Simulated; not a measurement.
# Calculated records

### Cs2Cr4Te, from a guessed structure to a relaxed one

The structure is monoclinic, space group C2/m (No. 12). The conventional cell has a = 11.685 Å, b = 6.294 Å, c = 6.789 Å, α = 90.00°, β = 114.61°, γ = 90.00°. Cs has 2 Cs at 3.58 Å and 4 Cr at 3.69 to 3.73 Å and 3 Te at 3.77 Å nearest. Te has 4 Cr at 2.99 Å and 6 Cs at 3.77 Å nearest. Cr has 4 Cr at 2.97 to 3.32 Å and 1 Te at 2.99 Å nearest. Farther neighbours and most contacts between anions are not listed.

```xyz
7
Lattice="6.8385 -3.1471 -0.6464 6.8385 3.1471 -0.6464 -3.7911 0.0000 5.6315" Properties=species:S:1:pos:R:3 pbc="T T T"
Cs    7.8556    0.0000    1.1564
Cs    2.0304    0.0000    3.1822
Te    0.0000    0.0000    0.0000
Cr    5.2882    1.6612    3.6811
Cr    4.5978    1.6612    0.6575
Cr    4.5978   -1.6612    0.6575
Cr    5.2882   -1.6612    3.6811
```

```yaml
method: DFT, PBE, plane-wave PAW, files of the set soft_1, scalar-relativistic, ferromagnetic start, cell and ions relaxed at zero pressure; PAW set soft_1
program: unnamed code
settings: cutoff 420 eV, 4×4×6 k-mesh, Fermi-Dirac occupations, smearing width 0.05 eV, collinear spin, PAW set soft 1, starting moments 0 0 0 3 3 3 3 μB
cost: 1 run, 2.7 min in all on 4 threads of AMD EPYC 9B45 (Zen 5), shared host (the runs of this entry)
notes: In doubt: warnings of the run leave room for a lower electronic state, so energies may not be the lowest and differences between runs may mislead. The run is spin-polarised, with a total moment of 19.11 μB a cell (absolute 19.25). The program’s warnings: other magnetic order. Spin-orbit coupling is left out, which can matter for elements this heavy. The program estimates, without running it, that another magnetic order lies lower than the one relaxed here.
space_group_relaxed: C2/m
conventional_cell: a = 11.685, b = 6.294, c = 6.789 Å; α = 90.0°, β = 114.6°, γ = 90.0°
volume_per_atom: 32.42 Å³ (guess 30.95)
total_moment: 19.11 μB in the cell of 7 atoms
```

Cs2Cr4Te relaxes to C2/m with a = 11.685, b = 6.294 and c = 6.789 Å. The guessed volume was 5 % too small.

[Logs are printed without paths, hosts, clocks, repeated set-up lines and the standing remarks that a program may print on its own settings, such as how far it seeks lower states.]

[Hosts, paths, dates, database ids (printed as entryN), source tags and the programs' standing remarks are cut or masked in the printed files.]
